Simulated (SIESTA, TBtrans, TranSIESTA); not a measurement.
# Pb(111) with the stacking steps - + -: electron transport, part 3 of 4

Aim: how much does the transmission of Pb(111) with the stacking steps - + - hang on the level of theory, and what does each level cost? The current runs along the third cell vector; the first and last atoms are layers of the leads.

SIESTA 5.4.2, TranSIESTA 5.4.2 and TBtrans 5.4.2; PBE, numerical atomic orbitals (DZP), PseudoDojo norm-conserving files converted to PSML; other levels are named step by step (the session's first sound run).

So far, transmission at the Fermi level: step 4 (T(E) at 0 V, case PBE, DZP) 1.05; step 6 (LDA PseudoDojo norm-conserving, case functional LDA) 1.04. Also open channels of the lead: step 4 1.23.

## 8. Transmission at zero bias, case energy shift 0.02 Ry

This step: PBE, numerical atomic orbitals (DZP), PseudoDojo norm-conserving files converted to PSML; open system by non-equilibrium Green functions (TBtrans 5.4.2).

Contents of TBT.fdf:

```
TS.Voltage 0 eV
%block TBT.k
  14 0 0 0.0
  0 14 0 0.0
  0 0 1 0.0
%endblock TBT.k
%block TBT.Contour.line
  from -1.02 eV to 1.02 eV
  delta 0.04 eV
  method mid-rule
%endblock TBT.Contour.line
TBT.T.Bulk true
TBT.DOS.Gf true
TBT.T.Eig 0
TBT.Elecs.Eta 0.0001 eV
%include DEV.fdf
```

On the command line:

```bash
$ OMP_NUM_THREADS=1 mpirun -n 4 tbtrans TBT.fdf > short.tbt0.out
```

The log of the run:

```text
[set-up: chosen lines alone; mixer, timer, moment and ruler lines and repeats of a warning are left out throughout]
                           *  WELCOME TO TBtrans  *
reinit: Reading from file TBT.fdf
reinit: System Label: DEV
tbt: Number of transport k-points = 100
tbt: Electronic temperature (reference)             =  300.0000 K
tbt: No applied bias
tbt:           >> Electrodes <<
tbt: >> Left
tbt:   Chemical shift                               =    0.000000 eV
tbt:   Electronic temperature                       =  300.000000 K
[...]
tbt:   Electronic temperature                       =  300.000000 K
tbt:   Electrode self-energy imaginary Eta          =  0.1000E-03 eV
ts:              >> TBtrans contour <<
 Left principal cell is perfect!
 Right principal cell is perfect!
Region (10): [A]-device
  [ 4 -- 13 ]
  [ 1 -- 3 ]
  [ 4 -- 5 ]
  [ 14 -- 16 ]
  [ 12 -- 13 ]
Region (6): [TRI] device region
tbt: [memory] sum of electrode and sparse: 4.595 MB
tbt: Estimated file size of DEV.TBT.nc: 5.668 MB
[...]
Currents (ensure entire Fermi function window):
Left -> Right, V [V] / I [A]:  0.00000     V /  0.00000     A
Left -> Right, V [V] / P [W]:  0.00000     V /  0.00000     W
```

Wall time 31 s (4 MPI ranks of Arm Neoverse V1, shared host); peak memory 0.18 GiB.

One spin. The transmission by energy, zero at the Fermi level:

energy (eV), transmission and a bar from the least value:
```
   -1.000       0.94 ###
   -0.960       0.93 ##
   -0.880       0.92 #
   -0.840       0.92 
   -0.800       0.91 
   -0.720       0.91 
   -0.680       0.95 ####
   -0.640       0.95 #####
   -0.560       0.95 ####
   -0.520       0.98 ########
   -0.440       0.99 #########
   -0.400       0.99 #########
   -0.360       0.98 ########
   -0.280       0.95 #####
   -0.240       0.97 #######
   -0.200       0.99 #########
   -0.120       1.01 ###########
   -0.080       1.03 ##############
   -0.040       1.04 ###############
    0.000       1.05 ################
    0.040       1.08 ####################
    0.080       1.08 ####################
    0.120       1.07 ###################
    0.200       1.08 ####################
    0.240       1.08 ####################
    0.280       1.07 ##################
    0.360       1.05 #################
    0.400       1.06 #################
    0.440       1.04 ###############
    0.520       1.06 ##################
    0.560       1.01 ###########
    0.640       0.96 #####
    0.680       0.92 #
    0.720       0.99 #########
    0.800       1.07 ###################
    0.840       1.11 #######################
    0.880       1.15 ############################
    0.960       1.17 ##############################
    1.000       1.17 ##############################
```

The conductance is 1.05 G0, within 0.5 % of that of the case PBE, DZP. Per area that is a resistance of 0.00134 Ω µm², or 0.206 fΩ m² once the contact resistance of the lead's 1.246 channels (thermal mean) is taken off.

## 9. Self-consistent junction, 0 V, case basis TZP, energy shift 0.002 Ry

This step: PBE, numerical atomic orbitals (TZP), PseudoDojo norm-conserving files converted to PSML; open system by non-equilibrium Green functions (TranSIESTA 5.4.2).

Changed here: basis TZP, energy shift 0.002 Ry. A smaller basis is cheaper as a rule and a larger one more complete; the conductance shows what that is worth. The electrode was run again at this level first.

Contents of DEV.fdf:

```
SystemLabel DEV
NumberOfAtoms 16
NumberOfSpecies 1
%block ChemicalSpeciesLabel
  1 82 Pb
%endblock ChemicalSpeciesLabel
LatticeConstant 1.0 Ang
%block LatticeVectors
  3.556747 0.000000 0.000000
  1.778374 3.080233 0.000000
  0.000000 0.000000 46.465150
%endblock LatticeVectors
AtomicCoordinatesFormat Ang
%block AtomicCoordinatesAndAtomicSpecies
  0.000000 0.000000 1.452036 1
  1.778374 1.026744 4.356108 1
  3.556747 2.053489 7.260180 1
  0.000000 0.000000 10.164251 1
  1.778374 1.026744 13.068323 1
  3.556747 2.053489 15.972395 1
  1.778374 1.026744 18.876467 1
  3.556747 2.053489 21.780539 1
  1.778374 1.026744 24.684611 1
  3.556747 2.053489 27.588683 1
  0.000000 0.000000 30.492754 1
  1.778374 1.026744 33.396826 1
  3.556747 2.053489 36.300898 1
  0.000000 0.000000 39.204970 1
  1.778374 1.026744 42.109042 1
  3.556747 2.053489 45.013114 1
%endblock AtomicCoordinatesAndAtomicSpecies
XC.Functional GGA
XC.Authors PBE
PAO.BasisSize TZP
PAO.EnergyShift 0.002 Ry
PAO.SplitNorm 0.15
Mesh.Cutoff 250 Ry
ElectronicTemperature 300 K
Spin non-polarized
MaxSCFIterations 200
SCF.MustConverge true
SCF.DM.Tolerance 0.002
SCF.H.Tolerance 0.03 eV
TS.SCF.DM.Tolerance 0.0001
TS.SCF.H.Tolerance 2.205e-04 Ry
SCF.Mixer.Method Pulay
SCF.Mixer.Weight 0.05
SCF.Mixer.History 10
WriteMullikenPop 1
%block kgrid.MonkhorstPack
  8 0 0 0.0
  0 8 0 0.0
  0 0 2 0.0
%endblock kgrid.MonkhorstPack
%block TS.Elecs
  Left
  Right
%endblock TS.Elecs
%block TS.Elec.Left
  HS ELEC.TSHS
  DM-init bulk
  chemical-potential Left
  semi-inf-direction -A3
  electrode-position 1
  bulk true
  Eta 0.0001 eV
  Out-of-core true
  tbt.Out-of-core false
%endblock TS.Elec.Left
%block TS.Elec.Right
  HS ELEC.TSHS
  DM-init bulk
  chemical-potential Right
  semi-inf-direction +A3
  electrode-position end -1
  bulk true
  Eta 0.0001 eV
  Out-of-core true
  tbt.Out-of-core false
%endblock TS.Elec.Right
%block TS.ChemPots
  Left
  Right
%endblock TS.ChemPots
%block TS.ChemPot.Left
  mu V/2
  contour.eq
    begin
      C-Left
      T-Left
    end
%endblock TS.ChemPot.Left
%block TS.Contour.C-Left
  part circle
  from -40.0 eV + V/2 to -10 kT + V/2
  points 25
  method g-legendre
%endblock TS.Contour.C-Left
%block TS.Contour.T-Left
  part tail
  from prev to inf
  points 10
  method g-fermi
%endblock TS.Contour.T-Left
%block TS.ChemPot.Right
  mu -V/2
  contour.eq
    begin
      C-Right
      T-Right
    end
%endblock TS.ChemPot.Right
%block TS.Contour.C-Right
  part circle
  from -40.0 eV - V/2 to -10 kT - V/2
  points 25
  method g-legendre
%endblock TS.Contour.C-Right
%block TS.Contour.T-Right
  part tail
  from prev to inf
  points 10
  method g-fermi
%endblock TS.Contour.T-Right
TS.Elecs.Neglect.Principal true
TS.Contours.Eq.Pole 2.5 eV
%block TS.Contours.nEq
  neq
%endblock TS.Contours.nEq
%block TS.Contour.nEq.neq
  part line
  from -|V|/2 - 5 kT to |V|/2 + 5 kT
  delta 0.02 eV
  method mid-rule
%endblock TS.Contour.nEq.neq
Diag.ParallelOverK true
SaveElectrostaticPotential true
DM.UseSaveDM true
SolutionMethod transiesta
TS.Voltage 0 eV
TS.SCF.dQ.Converge false
TS.Contours.nEq.Eta 0.005 eV
```

On the command line:

```bash
$ OMP_NUM_THREADS=1 mpirun -n 4 siesta DEV.fdf > long.scf0.out
```

The log of the run:

```text
[...]
initatomlists: Number of atoms, orbitals, and projectors:     16   352   288
siesta: k-grid: Number of k-points = 77
ts: Voltage                                         =    0.0000 Volts
Attempting to read DM, EDM from TSDE file... Failed...
Attempting to read DM from file... Failed...
InitMesh: MESH = 30 x 30 x 450 = 405000
[...]
iscf     Eharris(eV)        E_KS(eV)     FreeEng(eV)     dDmax    Ef(eV) dHmax(eV)
[...]
ts-scf:   17   -33914.289652   -33914.290951   -33914.290951  0.000134 -4.474310  0.004348
[...]
ts-scf:   19   -33914.293298   -33914.291404   -33914.291404  0.000130 -4.474310  0.003875
ts-q:   139.560    41.558     0.440    41.558     0.440 -0.195E-02
ts-scf:   20   -33914.290818   -33914.291120   -33914.291120  0.000083 -4.474310  0.002913
[...]
SCF Convergence by DM+H criterion
max |DM_out - DM_in|         :     0.0000828568
max |H_out - H_in|      (eV) :     0.0029127245
     Q(TS) - Q(dev)          :    -0.0019502555
SCF cycle converged after 20 iterations
Total charge                  [Q]  :    223.99805
Excess charge                [dQ]  : -1.95026E-03
siesta:         Total =  -30640.098573
siesta:         Fermi =      -4.474310
Job completed
```

Elapsed: 5.3 min, on 4 MPI ranks; peak memory 1.6 GiB.

The open region is not held to a fixed charge; it ends 0.0019 electron under neutrality, which is small.

## 10. T(E) at 0 V, case basis TZP, energy shift 0.002 Ry

This step: PBE, numerical atomic orbitals (TZP), PseudoDojo norm-conserving files converted to PSML; open system by non-equilibrium Green functions (TBtrans 5.4.2).

TBT.fdf is that of step 8.

On the command line:

```bash
$ OMP_NUM_THREADS=1 mpirun -n 4 tbtrans TBT.fdf > long.tbt0.out
```

The log of the run:

```text
[set-up: chosen lines alone; mixer, timer, moment and ruler lines and repeats of a warning are left out throughout]
                           *  WELCOME TO TBtrans  *
reinit: Reading from file TBT.fdf
reinit: System Label: DEV
tbt: Number of transport k-points = 100
tbt: Electronic temperature (reference)             =  300.0000 K
tbt: No applied bias
tbt:           >> Electrodes <<
tbt: >> Left
tbt:   Chemical shift                               =    0.000000 eV
tbt:   Electronic temperature                       =  300.000000 K
[...]
Overlap          :  S(64,11372)|@R=2 =   0.00
 Right principal cell is extending out with 384 elements:
    Atom 1 connects with atom 3
    Orbital 20 connects with orbital 64
    Hamiltonian value: |H(20,21382)|@R=-2 =  0.930E-15 eV
    Overlap          :  S(20,21382)|@R=-2 =   0.00
Region (10): [A]-device
  [ 4 -- 13 ]
  [ 1 -- 3 ]
  [ 4 -- 7 ]
  [ 14 -- 16 ]
  [ 10 -- 13 ]
Region (3): [TRI] device region
tbt: [memory] sum of electrode and sparse: 22.021 MB
tbt: Estimated file size of DEV.TBT.nc: 6.916 MB
[...]
Currents (ensure entire Fermi function window):
Left -> Right, V [V] / I [A]:  0.00000     V /  0.00000     A
Left -> Right, V [V] / P [W]:  0.00000     V /  0.00000     W
```

Run time: 63 s. Hardware: 4 MPI ranks; peak memory 0.25 GiB.

One spin. Table of transmission by energy, zero at the Fermi level:

```
energy (eV)  transmission
     -1.000         0.929
     -0.920         0.917
     -0.800         0.912
     -0.720         0.904
     -0.600         0.913
     -0.520         0.973
     -0.440         0.984
     -0.320         0.961
     -0.240         0.970
     -0.160         0.996
     -0.040          1.03
      0.000          1.04
      0.040          1.07
      0.160          1.07
      0.200          1.08
      0.240          1.07
      0.320          1.05
      0.440          1.04
      0.520          1.06
      0.600         0.967
      0.720         0.985
      0.800          1.08
      0.920          1.16
      1.000          1.16
```

The conductance is 1.05 G0, 0.93 % under that of the case PBE, DZP. Per area that is a resistance of 0.00135 Ω µm², or 0.214 fΩ m² once the contact resistance of the lead's 1.245 channels (thermal mean) is taken off.

## 11. The junction at zero bias, case periodic cell

This step: PBE, numerical atomic orbitals (DZP), PseudoDojo norm-conserving files converted to PSML; periodic run of the junction (SIESTA 5.4.2).

Changed here: periodic cell. A periodic run needs no contour and no self-energies in its cycle; at zero bias it agrees with the open one where the leads screen well.

DEV.fdf: that of step 9 with these lines changed.

```diff
@@ -33,4 +33,4 @@
 XC.Authors PBE
-PAO.BasisSize TZP
-PAO.EnergyShift 0.002 Ry
+PAO.BasisSize DZP
+PAO.EnergyShift 0.01 Ry
 PAO.SplitNorm 0.15
@@ -41,6 +41,4 @@
 SCF.MustConverge true
-SCF.DM.Tolerance 0.002
-SCF.H.Tolerance 0.03 eV
-TS.SCF.DM.Tolerance 0.0001
-TS.SCF.H.Tolerance 2.205e-04 Ry
+SCF.DM.Tolerance 0.0001
+SCF.H.Tolerance 0.001 eV
 SCF.Mixer.Method Pulay
@@ -138,5 +136,3 @@
 DM.UseSaveDM true
-SolutionMethod transiesta
-TS.Voltage 0 eV
-TS.SCF.dQ.Converge false
-TS.Contours.nEq.Eta 0.005 eV
+SolutionMethod diagon
+TS.HS.Save true
```

On the command line:

```bash
$ OMP_NUM_THREADS=1 mpirun -n 4 siesta DEV.fdf > periodic.scf0.out
```

The log of the run:

```text
[...]
initatomlists: Number of atoms, orbitals, and projectors:     16   288   288
siesta: k-grid: Number of k-points = 77
Attempting to read DM from file... Failed...
InitMesh: MESH = 30 x 30 x 450 = 405000
[...]
iscf     Eharris(eV)        E_KS(eV)     FreeEng(eV)     dDmax    Ef(eV) dHmax(eV)
[...]
scf:   18   -30630.179888   -30630.179892   -30630.203050  0.000058 -3.198454  0.007871
   scf:   19   -30630.179883   -30630.179889   -30630.203049  0.000043 -3.198573  0.013500
   scf:   20   -30630.179893   -30630.179892   -30630.203051  0.000026 -3.198561  0.001269
   scf:   21   -30630.179892   -30630.179892   -30630.203051  0.000005 -3.198544  0.000639
[...]
SCF Convergence by DM+H criterion
max |DM_out - DM_in|         :     0.0000053500
max |H_out - H_in|      (eV) :     0.0006390962
SCF cycle converged after 21 iterations
siesta:         Total =  -30630.179892
siesta:         Fermi =      -3.198544
Job completed
```

Wall time 67 s (4 MPI ranks); peak memory 0.96 GiB.

Counted from each run's Fermi level, the end layer's on-site energies lie 0.0045 eV from those of the bulk electrode, a small step on average.

## 12. T(E) at 0 V, case periodic cell

This step: PBE, numerical atomic orbitals (DZP), PseudoDojo norm-conserving files converted to PSML; Hamiltonian of the periodic cell between leads' self-energies (TBtrans 5.4.2).

TBT.fdf: that of step 10 with these lines changed.

```diff
@@ -1,2 +1,3 @@
 TS.Voltage 0 eV
+TBT.HS DEV.TSHS
 %block TBT.k
```

On the command line:

```bash
$ OMP_NUM_THREADS=1 mpirun -n 4 tbtrans TBT.fdf > periodic.tbt0.out
```

The log of the run:

```text
[set-up: chosen lines alone; mixer, timer, moment and ruler lines and repeats of a warning are left out throughout]
                           *  WELCOME TO TBtrans  *
reinit: Reading from file TBT.fdf
reinit: System Label: DEV
tbt: Number of transport k-points = 100
tbt: Electronic temperature (reference)             =  300.0000 K
tbt: No applied bias
tbt:           >> Electrodes <<
tbt: >> Left
tbt:   Chemical shift                               =    0.000000 eV
tbt:   Electronic temperature                       =  300.000000 K
[...]
tbt:   Electronic temperature                       =  300.000000 K
tbt:   Electrode self-energy imaginary Eta          =  0.1000E-03 eV
ts:              >> TBtrans contour <<
 Left principal cell is perfect!
 Right principal cell is perfect!
Region (10): [A]-device
  [ 4 -- 13 ]
  [ 1 -- 3 ]
  [ 4 -- 5 ]
  [ 14 -- 16 ]
  [ 12 -- 13 ]
Region (6): [TRI] device region
tbt: [memory] sum of electrode and sparse: 5.883 MB
tbt: Estimated file size of DEV.TBT.nc: 5.669 MB
[...]
Currents (ensure entire Fermi function window):
Left -> Right, V [V] / I [A]:  0.00000     V /  0.00000     A
Left -> Right, V [V] / P [W]:  0.00000     V /  0.00000     W
```

Elapsed: 31 s, on 4 MPI ranks; peak memory 0.21 GiB.

One spin. Transmission against energy, zero at the Fermi level:

```
energy (eV)  transmission
     -1.000         0.935
     -0.920         0.923
     -0.880         0.918
     -0.800         0.914
     -0.720         0.918
     -0.640         0.960
     -0.600         0.933
     -0.520         0.980
     -0.440         0.994
     -0.360         0.985
     -0.320         0.972
     -0.240         0.971
     -0.160         0.998
     -0.120          1.01
     -0.040          1.04
      0.000          1.05
      0.040          1.08
      0.080          1.09
      0.120          1.07
      0.160          1.07
      0.240          1.08
      0.320          1.05
      0.360          1.05
      0.440          1.05
      0.520          1.05
      0.600         0.978
      0.640         0.968
      0.720         0.962
      0.800          1.08
      0.880          1.15
      0.920          1.16
      1.000          1.17
```

The conductance is 1.06 G0, within 0.5 % of that of the case PBE, DZP. Per area that is a resistance of 0.00134 Ω µm², or 0.206 fΩ m² once the contact resistance of the lead's 1.248 channels (thermal mean) is taken off.

## 13. The ladder of levels

This step: transmission of one junction over levels of basis, functional and code, with cost (SIESTA post-processed).

The levels are set side by side. They share one geometry, unless a row names other leads, so they differ by the settings that each row names.

Times from shared hosts. Ladder, by row:

```
                           level  program  T at E_F, sum over listed spins  conductance (G0)  r.m.s. of T(E) from the first row  core-minutes, all zero-bias steps
                        PBE, DZP  TBtrans                            1.049             1.057                                  0                               8.69
                  functional LDA  TBtrans                            1.039             1.044                            0.01705                               8.01
            energy shift 0.02 Ry  TBtrans                            1.048             1.054                           0.006744                               7.22
basis TZP, energy shift 0.002 Ry  TBtrans                            1.042             1.047                            0.01134                               26.7
                   periodic cell  TBtrans                            1.048             1.056                           0.002788                               6.86
```

1e-10 stands for smaller values and for energies where a level's lead has no channel. Table of transmission by energy, zero at the Fermi level:

```
energy (eV)  PBE, DZP  functional LDA  energy shift 0.02 Ry  basis TZP, energy shift 0.002 Ry  periodic cell
     -1.000     0.936           0.929                 0.935                             0.929          0.935
     -0.920     0.923           0.921                 0.921                             0.917          0.923
     -0.800     0.913           0.912                 0.913                             0.912          0.914
     -0.680     0.946           0.914                 0.946                             0.934          0.946
     -0.640     0.958           0.924                 0.951                             0.925          0.960
     -0.600     0.932           0.868                 0.927                             0.913          0.933
     -0.520     0.981           0.979                 0.977                             0.973          0.980
     -0.440     0.992           0.989                 0.989                             0.984          0.994
     -0.400     0.991           0.985                 0.988                             0.982          0.992
     -0.280     0.948           0.957                 0.953                             0.957          0.945
     -0.200     0.990           0.989                 0.990                             0.987          0.988
     -0.120      1.01            1.00                  1.01                              1.00           1.01
      0.000      1.05            1.04                  1.05                              1.04           1.05
      0.080      1.09            1.07                  1.08                              1.07           1.09
      0.120      1.07            1.07                  1.07                              1.07           1.07
      0.200      1.09            1.08                  1.08                              1.08           1.09
      0.280      1.07            1.06                  1.07                              1.06           1.07
      0.400      1.05            1.04                  1.06                              1.05           1.05
      0.520      1.06            1.05                  1.06                              1.06           1.05
      0.600     0.976           0.967                 0.971                             0.967          0.978
      0.680     0.935           0.920                 0.917                             0.913          0.937
      0.800      1.08            1.04                  1.07                              1.08           1.08
      0.920      1.16            1.15                  1.16                              1.16           1.16
      1.000      1.17            1.16                  1.17                              1.16           1.17
```

(Continued in part 4 of 4.)

[Logs are printed without paths, hosts, clocks, repeated set-up lines and the standing remarks that a program may print on its own settings, such as how far it seeks lower states.]

[Hosts, paths, dates, database ids (printed as entryN), source tags and the programs' standing remarks are cut or masked in the printed files.]

[The hand estimate by Mott's formula is printed only where it lies within 25 % of the full integral.]
